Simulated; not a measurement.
# Magnetoresistance across the layers: Ir(100) / 4 Fe(100) / 1 Ir(100) / 4 Fe(100) / Ir(100), part 2 of 2

Wanted: ballistic GMR of Ir(100) / 4 Fe(100) / 1 Ir(100) / 4 Fe(100) / Ir(100) and its neighbours in thickness.

unnamed code; plane-wave DFT, PBE, PAW files, collinear spin; ballistic transport by layer matching (Landauer), zero bias; PAW set soft_1.

So far, absolute magnetization (μB): step 2 (parallel, 1-layer spacer) 20.8; step 3 (other starting moments, alignment antiparallel) 20.9. Also lead conductance per cell (G₀): step 2 2.03; step 3 2.03.

In doubt: warnings of the run leave room for a lower electronic state (steps 2, 7, 10), so energies may not be the lowest and differences between runs may mislead.

## 6. Parallel, 2-layer spacer, spacer layers 2

The spacer grows to 2 layers, parallel moments first.

This step: plane-wave DFT, PBE, PAW files, collinear spin; ballistic transport by layer matching (Landauer), zero bias; PAW set soft_1.

System of this step: Ir(100) / 4 Fe(100) / 2 Ir(100) / 4 Fe(100) / Ir(100). The cell holds 18 atoms: 10 Ir and 8 Fe. Its edges and angles: a = 2.715 Å, b = 2.715 Å, c = 31.980 Å, α = 90.0°, β = 90.0°, γ = 90.0°. It derives from Ir and Fe. Regions: lead, 8 atoms (8 Ir); films, 10 atoms (8 Fe and 2 Ir). The structure is stacked along c, and the current runs across the ab planes.

The input, input.yaml:

```yaml
crystal:
  lattice:
    - [2.7148657757, 0.0, 0.0]
    - [0.0, 2.7148657757, 0.0]
    - [0.0, 0.0, 31.9795972116]
  atoms:
    - { symbol: Ir, position: [0.0, 0.0, 0.0300144493] }
    - { symbol: Ir, position: [0.5, 0.5, 0.090043348] }
    - { symbol: Ir, position: [0.0, 0.0, 0.1500722466] }
    - { symbol: Ir, position: [0.5, 0.5, 0.2101011453] }
    - { symbol: Fe, position: [0.0, 0.0, 0.265097533], spin: 3.0 }
    - { symbol: Fe, position: [0.5, 0.5, 0.3150614096], spin: 3.0 }
    - { symbol: Fe, position: [0.0, 0.0, 0.3650252863], spin: 3.0 }
    - { symbol: Fe, position: [0.5, 0.5, 0.414989163], spin: 3.0 }
    - { symbol: Ir, position: [0.0, 0.0, 0.4699855507] }
    - { symbol: Ir, position: [0.5, 0.5, 0.5300144493] }
    - { symbol: Fe, position: [0.0, 0.0, 0.585010837], spin: 3.0 }
    - { symbol: Fe, position: [0.5, 0.5, 0.6349747137], spin: 3.0 }
    - { symbol: Fe, position: [0.0, 0.0, 0.6849385904], spin: 3.0 }
    - { symbol: Fe, position: [0.5, 0.5, 0.734902467], spin: 3.0 }
    - { symbol: Ir, position: [0.0, 0.0, 0.7898988547] }
    - { symbol: Ir, position: [0.5, 0.5, 0.8499277534] }
    - { symbol: Ir, position: [0.0, 0.0, 0.909956652] }
    - { symbol: Ir, position: [0.5, 0.5, 0.9699855507] }
magnetization:
  spin_polarized: true
kpoints:
  mp_grid: { grid: [15, 15, 1] }
hamiltonian:
  xc: pbe
  pseudopotentials: { kind: paw, paw: { folder: soft_1 } }
scf:
  occupations: { method: fermi_dirac, width: 0.05 }
output:
  transmission:
    leads: [[0, 1]]
    kmesh: [24, 24]
    e_range: [-0.27, 0.27]
    de: 0.036
  write_potential: true
  write_density: true
  volumetric_format: npy
```

On the command line:

```
> dft run input.yaml --threads 8 --pin off --max-ram 15360MiB --backend cpu --events-out ev --progress --plain --runs-dir out
```

Elapsed: 92 s, on 8 threads of Intel Xeon 6975P-C (Granite Rapids), shared host; peak memory 3.5 GiB.

This step gave:

| Property | Result |
| --- | --- |
| free energy | -155212.0188 eV |
| energy at zero smearing | -155211.9507 eV |
| magnetization | 19.57 μB |
| absolute magnetization | 21.02 μB |
| step of the lead's potential | 18.4 meV |
| lead conductance per cell | 2.029 G₀ |
| conductance of the junction | 4.76e14 S/m² |
| junction conductance per cell | 0.4524 G₀ |
| estimated errors of the junction's conductance | 0.1, 0, 9.5, 3785, 0.1 % (energy step, band edges, k-mesh, leads' steps, distance from neutral) |
| area resistance that the stack adds (contact term taken off, spin by spin) | 1.594 fΩ m² |

Per spin. Table of transmission, zone mean by energy, zero at the Fermi level:

| energy (eV) | T up | T down |
| --- | --- | --- |
| -0.270 | 0.601 | 0.234 |
| -0.234 | 0.577 | 0.307 |
| -0.198 | 0.559 | 0.341 |
| -0.162 | 0.500 | 0.390 |
| -0.126 | 0.518 | 0.357 |
| -0.090 | 0.543 | 0.323 |
| -0.054 | 0.566 | 0.331 |
| -0.018 | 0.569 | 0.341 |
| 0.018 | 0.567 | 0.321 |
| 0.054 | 0.568 | 0.347 |
| 0.090 | 0.581 | 0.283 |
| 0.126 | 0.572 | 0.284 |
| 0.162 | 0.580 | 0.323 |
| 0.198 | 0.598 | 0.378 |
| 0.234 | 0.612 | 0.422 |
| 0.270 | 0.596 | 0.419 |

The conductance of the junction is 4.8e14 S/m², 54 % over the 3.1e14 S/m² of the last finished run. The estimate from the leads' steps, 3785 %, is larger still.

## 7. Antiparallel, 2-layer spacer, spacer layers 2, alignment antiparallel

input.yaml, as its differences from that of step 6:

```diff
@@ -16,6 +16,6 @@
     - { symbol: Ir, position: [0.5, 0.5, 0.5300144493] }
-    - { symbol: Fe, position: [0.0, 0.0, 0.585010837], spin: 3.0 }
-    - { symbol: Fe, position: [0.5, 0.5, 0.6349747137], spin: 3.0 }
-    - { symbol: Fe, position: [0.0, 0.0, 0.6849385904], spin: 3.0 }
-    - { symbol: Fe, position: [0.5, 0.5, 0.734902467], spin: 3.0 }
+    - { symbol: Fe, position: [0.0, 0.0, 0.585010837], spin: -3.0 }
+    - { symbol: Fe, position: [0.5, 0.5, 0.6349747137], spin: -3.0 }
+    - { symbol: Fe, position: [0.0, 0.0, 0.6849385904], spin: -3.0 }
+    - { symbol: Fe, position: [0.5, 0.5, 0.734902467], spin: -3.0 }
     - { symbol: Ir, position: [0.0, 0.0, 0.7898988547] }
```

Elapsed: 2 min, on 8 threads; peak memory 3.6 GiB.

This step gave:

- free energy: -155211.9975 eV
- energy at zero smearing: -155211.9295 eV
- absolute magnetization: 21.11 μB
- step of the lead's potential: 14.9 meV
- lead conductance per cell: 2.027 G₀
- conductance of the junction: 2.89e14 S/m²
- junction conductance per cell: 0.2753 G₀
- estimated errors of the junction's conductance: 0.2, 0, 14.5, 24.5, 1.8 % (energy step, band edges, k-mesh, leads' steps, distance from neutral)
- area resistance that the stack adds (contact term taken off, spin by spin): 2.986 fΩ m²

Per spin. The transmission, zone mean by energy, zero at the Fermi level:

| energy (eV) | T up | T down |
| --- | --- | --- |
| -0.270 | 0.273 | 0.274 |
| -0.234 | 0.281 | 0.281 |
| -0.198 | 0.315 | 0.315 |
| -0.162 | 0.339 | 0.337 |
| -0.126 | 0.329 | 0.327 |
| -0.090 | 0.320 | 0.320 |
| -0.054 | 0.307 | 0.307 |
| -0.018 | 0.282 | 0.282 |
| 0.018 | 0.263 | 0.266 |
| 0.054 | 0.247 | 0.247 |
| 0.090 | 0.261 | 0.258 |
| 0.126 | 0.257 | 0.257 |
| 0.162 | 0.270 | 0.270 |
| 0.198 | 0.283 | 0.282 |
| 0.234 | 0.281 | 0.282 |
| 0.270 | 0.298 | 0.298 |

The conductance of the junction is 2.9e14 S/m², 39 % under the 4.8e14 S/m² of the last finished run.

## 8. Magnetoresistance, 2-layer spacer

This step: plane-wave DFT, PBE, PAW files, collinear spin; ballistic transport by layer matching (Landauer), zero bias; (parallel - antiparallel) / antiparallel conductance; PAW set soft_1.

This step gave:

* parallel: 4.76e14
* antiparallel: 2.89e14
* magnetoresistance: 64.35 %

Parallel films pass 0.476 and antiparallel ones 0.289×10¹⁵ S/m², a magnetoresistance of 64 %: one spin passes both films easily only when they are parallel.

## 9. Coupling energy, 2-layer spacer

This step: plane-wave DFT, PBE, PAW files, collinear spin; ballistic transport by layer matching (Landauer), zero bias; (E parallel - E antiparallel) / 2A, printed in mJ/m^2; PAW set soft_1.

Numbers from this step:

```yaml
e_parallel_less_e_antiparallel: -0.02116 eV
coupling_of_the_two_films: -23.00 mJ/m²
```

The parallel state lies lower, by 21 meV per cell.

## 10. Parallel, 3-layer spacer, spacer layers 3

The spacer grows to 3 layers, parallel moments first.

This step: plane-wave DFT, PBE, PAW files, collinear spin; ballistic transport by layer matching (Landauer), zero bias; PAW set soft_1.

System of this step: Ir(100) / 4 Fe(100) / 3 Ir(100) / 4 Fe(100) / Ir(100). The cell holds 20 atoms: 12 Ir and 8 Fe. Its edges and angles: a = 2.715 Å, b = 2.715 Å, c = 35.819 Å, α = 90.0°, β = 90.0°, γ = 90.0°. It derives from Ir and Fe. Regions: lead, 9 atoms (9 Ir); films, 11 atoms (8 Fe and 3 Ir). The structure is stacked along c, and the current runs across the ab planes.

input.yaml, the sections that differ from step 7:

```yaml
crystal:
  lattice:
    - [2.7148657757, 0.0, 0.0]
    - [0.0, 2.7148657757, 0.0]
    - [0.0, 0.0, 35.8189972116]
  atoms:
    - { symbol: Ir, position: [0.0, 0.0, 0.0267972326] }
    - { symbol: Ir, position: [0.5, 0.5, 0.0803916978] }
    - { symbol: Ir, position: [0.0, 0.0, 0.133986163] }
    - { symbol: Ir, position: [0.5, 0.5, 0.1875806282] }
    - { symbol: Fe, position: [0.0, 0.0, 0.2366820119], spin: 3.0 }
    - { symbol: Fe, position: [0.5, 0.5, 0.2812903141], spin: 3.0 }
    - { symbol: Fe, position: [0.0, 0.0, 0.3258986163], spin: 3.0 }
    - { symbol: Fe, position: [0.5, 0.5, 0.3705069185], spin: 3.0 }
    - { symbol: Ir, position: [0.0, 0.0, 0.4196083022] }
    - { symbol: Ir, position: [0.5, 0.5, 0.4732027674] }
    - { symbol: Ir, position: [0.0, 0.0, 0.5267972326] }
    - { symbol: Fe, position: [0.5, 0.5, 0.5758986163], spin: 3.0 }
    - { symbol: Fe, position: [0.0, 0.0, 0.6205069185], spin: 3.0 }
    - { symbol: Fe, position: [0.5, 0.5, 0.6651152207], spin: 3.0 }
    - { symbol: Fe, position: [0.0, 0.0, 0.7097235228], spin: 3.0 }
    - { symbol: Ir, position: [0.5, 0.5, 0.7588249065] }
    - { symbol: Ir, position: [0.0, 0.0, 0.8124193718] }
    - { symbol: Ir, position: [0.5, 0.5, 0.866013837] }
    - { symbol: Ir, position: [0.0, 0.0, 0.9196083022] }
    - { symbol: Ir, position: [0.5, 0.5, 0.9732027674] }
# magnetization, kpoints, hamiltonian, scf, output: as in step 7
```

Elapsed: 1.9 min, on 8 threads; peak memory 4.1 GiB.

Numbers from this step:

```
free energy                                                                : -179085.6895 eV
energy at zero smearing                                                    : -179085.6140 eV
Fermi energy                                                               : 22.90 eV
absolute magnetization                                                     : 21.25 μB
step of the lead's potential                                               : 7.7 meV
conductance of the junction                                                : 5.03e14 S/m²
junction conductance per cell                                              : 0.4784 G₀
estimated errors of the junction's conductance                             : 0.5, 0, 8.3, 13.1, 0.5 % (energy step, band edges, k-mesh, leads' steps, distance from neutral)
area resistance that the stack adds (contact term taken off, spin by spin) : 1.486 fΩ m²
```

Per spin. Transmission, zone mean against energy, zero at the Fermi level:

| energy (eV) | T up | T down |
| --- | --- | --- |
| -0.270 | 0.658 | 0.328 |
| -0.234 | 0.639 | 0.338 |
| -0.198 | 0.680 | 0.360 |
| -0.162 | 0.660 | 0.405 |
| -0.126 | 0.651 | 0.476 |
| -0.090 | 0.632 | 0.393 |
| -0.054 | 0.590 | 0.377 |
| -0.018 | 0.586 | 0.356 |
| 0.018 | 0.608 | 0.365 |
| 0.054 | 0.569 | 0.344 |
| 0.090 | 0.576 | 0.361 |
| 0.126 | 0.586 | 0.376 |
| 0.162 | 0.593 | 0.359 |
| 0.198 | 0.600 | 0.335 |
| 0.234 | 0.646 | 0.355 |
| 0.270 | 0.646 | 0.367 |

The conductance of the junction is 5.0e14 S/m², 1.7 times the 2.9e14 S/m² of the last finished run.

## 11. Antiparallel, 3-layer spacer, spacer layers 3, alignment antiparallel

input.yaml, as its differences from that of step 10:

```diff
@@ -17,6 +17,6 @@
     - { symbol: Ir, position: [0.0, 0.0, 0.5267972326] }
-    - { symbol: Fe, position: [0.5, 0.5, 0.5758986163], spin: 3.0 }
-    - { symbol: Fe, position: [0.0, 0.0, 0.6205069185], spin: 3.0 }
-    - { symbol: Fe, position: [0.5, 0.5, 0.6651152207], spin: 3.0 }
-    - { symbol: Fe, position: [0.0, 0.0, 0.7097235228], spin: 3.0 }
+    - { symbol: Fe, position: [0.5, 0.5, 0.5758986163], spin: -3.0 }
+    - { symbol: Fe, position: [0.0, 0.0, 0.6205069185], spin: -3.0 }
+    - { symbol: Fe, position: [0.5, 0.5, 0.6651152207], spin: -3.0 }
+    - { symbol: Fe, position: [0.0, 0.0, 0.7097235228], spin: -3.0 }
     - { symbol: Ir, position: [0.5, 0.5, 0.7588249065] }
```

It took 2.3 min on 8 threads; peak memory 4.4 GiB; 16 min of CPU time.

This step gave:

| Item | Value |
| --- | --- |
| free energy | -179085.6988 eV |
| energy at zero smearing | -179085.6257 eV |
| absolute magnetization | 20.99 μB |
| step of the lead's potential | 4.7 meV |
| estimated errors of the lead's conductance | 0, 7.6, 0.1 % (band edges, k-mesh, distance from neutral) |
| lead conductance per cell | 2.025 G₀ |
| conductance of the junction | 2.98e14 S/m² |
| junction conductance per cell | 0.2831 G₀ |
| estimated errors of the junction's conductance | 0, 0, 10.3, 17.3, 0.8 % (energy step, band edges, k-mesh, leads' steps, distance from neutral) |
| area resistance that the stack adds (contact term taken off, spin by spin) | 2.891 fΩ m² |

Per spin. Table of transmission, zone mean, T up = T down by energy, zero at the Fermi level:

| energy (eV) | transmission, zone mean, T up = T down |
| --- | --- |
| -0.270 | 0.217 |
| -0.234 | 0.236 |
| -0.198 | 0.233 |
| -0.162 | 0.259 |
| -0.126 | 0.289 |
| -0.090 | 0.266 |
| -0.054 | 0.272 |
| -0.018 | 0.267 |
| 0.018 | 0.276 |
| 0.054 | 0.317 |
| 0.090 | 0.315 |
| 0.126 | 0.337 |
| 0.162 | 0.335 |
| 0.198 | 0.324 |
| 0.234 | 0.334 |
| 0.270 | 0.331 |

The conductance of the junction is 3.0e14 S/m², 41 % under the 5.0e14 S/m² of the last finished run.

## 12. All levels side by side

Times are for 8 threads of Intel Xeon 6975P-C (Granite Rapids), shared host. The runs compared:

| no. | spacer layers | alignment | conductance of the junction (S/m²) | magnetization (μB) | time | memory (GiB) |
| --- | --- | --- | --- | --- | --- | --- |
| 1 | 1 | parallel | 5.16e14 | 19.39 | 95 s | 3.4 |
| 2 | 1 | antiparallel | 3.09e14 | 1.77e-7 | 2 min | 3.7 |
| 3 | 2 | parallel | 4.76e14 | 19.57 | 92 s | 3.5 |
| 4 | 2 | antiparallel | 2.89e14 | -5.42e-8 | 2 min | 3.6 |
| 5 | 3 | parallel | 5.03e14 | 19.57 | 1.9 min | 4.1 |
| 6 | 3 | antiparallel | 2.98e14 | 1.38e-6 | 2.3 min | 4.4 |

## 13. Magnetoresistance, 3-layer spacer

This step: plane-wave DFT, PBE, PAW files, collinear spin; ballistic transport by layer matching (Landauer), zero bias; (parallel - antiparallel) / antiparallel conductance; PAW set soft_1.

Numbers from this step:

```
parallel          : 5.03e14
antiparallel      : 2.98e14
magnetoresistance : 69.00 %
```

Parallel films pass 0.503 and antiparallel ones 0.298×10¹⁵ S/m², a magnetoresistance of 69 %: one spin passes both films easily only when they are parallel.

## 14. Coupling energy, 3-layer spacer

This step: plane-wave DFT, PBE, PAW files, collinear spin; ballistic transport by layer matching (Landauer), zero bias; (E parallel - E antiparallel) / 2A, printed in mJ/m^2; PAW set soft_1.

Numbers from this step:

| Item | Value |
| --- | --- |
| E parallel less E antiparallel | 0.01172 eV |
| coupling of the two films | 12.74 mJ/m² |

The antiparallel state lies lower, by 12 meV per cell.

## 15. Magnetoresistance against the spacer

This step: plane-wave DFT, PBE, PAW files, collinear spin; ballistic transport by layer matching (Landauer), zero bias; against the spacer's thickness; PAW set soft_1.

The magnetoresistance by spacer:

| spacer (layers) | magnetoresistance (%) |
| --- | --- |
| 1.000 | 66.7 |
| 2.000 | 64.3 |
| 3.000 | 69.0 |

## 16. Coupling against the spacer

The coupling of the two films by spacer:

| spacer (layers) | coupling of the two films (mJ/m²) |
| --- | --- |
| 1.000 | 62.7 |
| 2.000 | -23.0 |
| 3.000 | 12.7 |

## 17. Results

| Property | Result |
| --- | --- |
| magnetoresistance, 1 spacer layers | 66.7 % |
| magnetoresistance, 2 spacer layers | 64.3 % |
| magnetoresistance, 3 spacer layers | 69.0 % |
| E parallel less E antiparallel, 1 spacer layers | 57.7 meV |
| E parallel less E antiparallel, 2 spacer layers | -21.2 meV |
| E parallel less E antiparallel, 3 spacer layers | 11.7 meV |

What this shows: The ballistic magnetoresistance lies between 64 and 69 % over these spacers. The energy difference changes sign 2 times along the series. Oscillations are known from such multilayers, but so few spacers, one k-point along the stack and the coupling across the lead don't show one. The cell repeats, so the films also couple across the lead, and with one k-point along the stack and this mesh differences under about 1 meV aren't converged. Interfaces are ideal and not relaxed. Spin-orbit coupling is left out, which matters for Ir. One magnetic start was tried for each arrangement, and the two spins conduct in parallel without mixing. The program's error estimates for the conductances, leads' steps apart, run from 7.6 to 14 %. The program's estimate of the error from the leads' steps alone runs to 3785 %, although the steps are small; only longer leads would test it. Fe(100) is compressed by 5.3 % in plane to fit Ir(100), at its own atomic volume.

[Logs are printed without paths, hosts, clocks, repeated set-up lines and the standing remarks that a program may print on its own settings, such as how far it seeks lower states.]

[Hosts, paths, dates, database ids (printed as entryN), source tags and the programs' standing remarks are cut or masked in the printed files.]
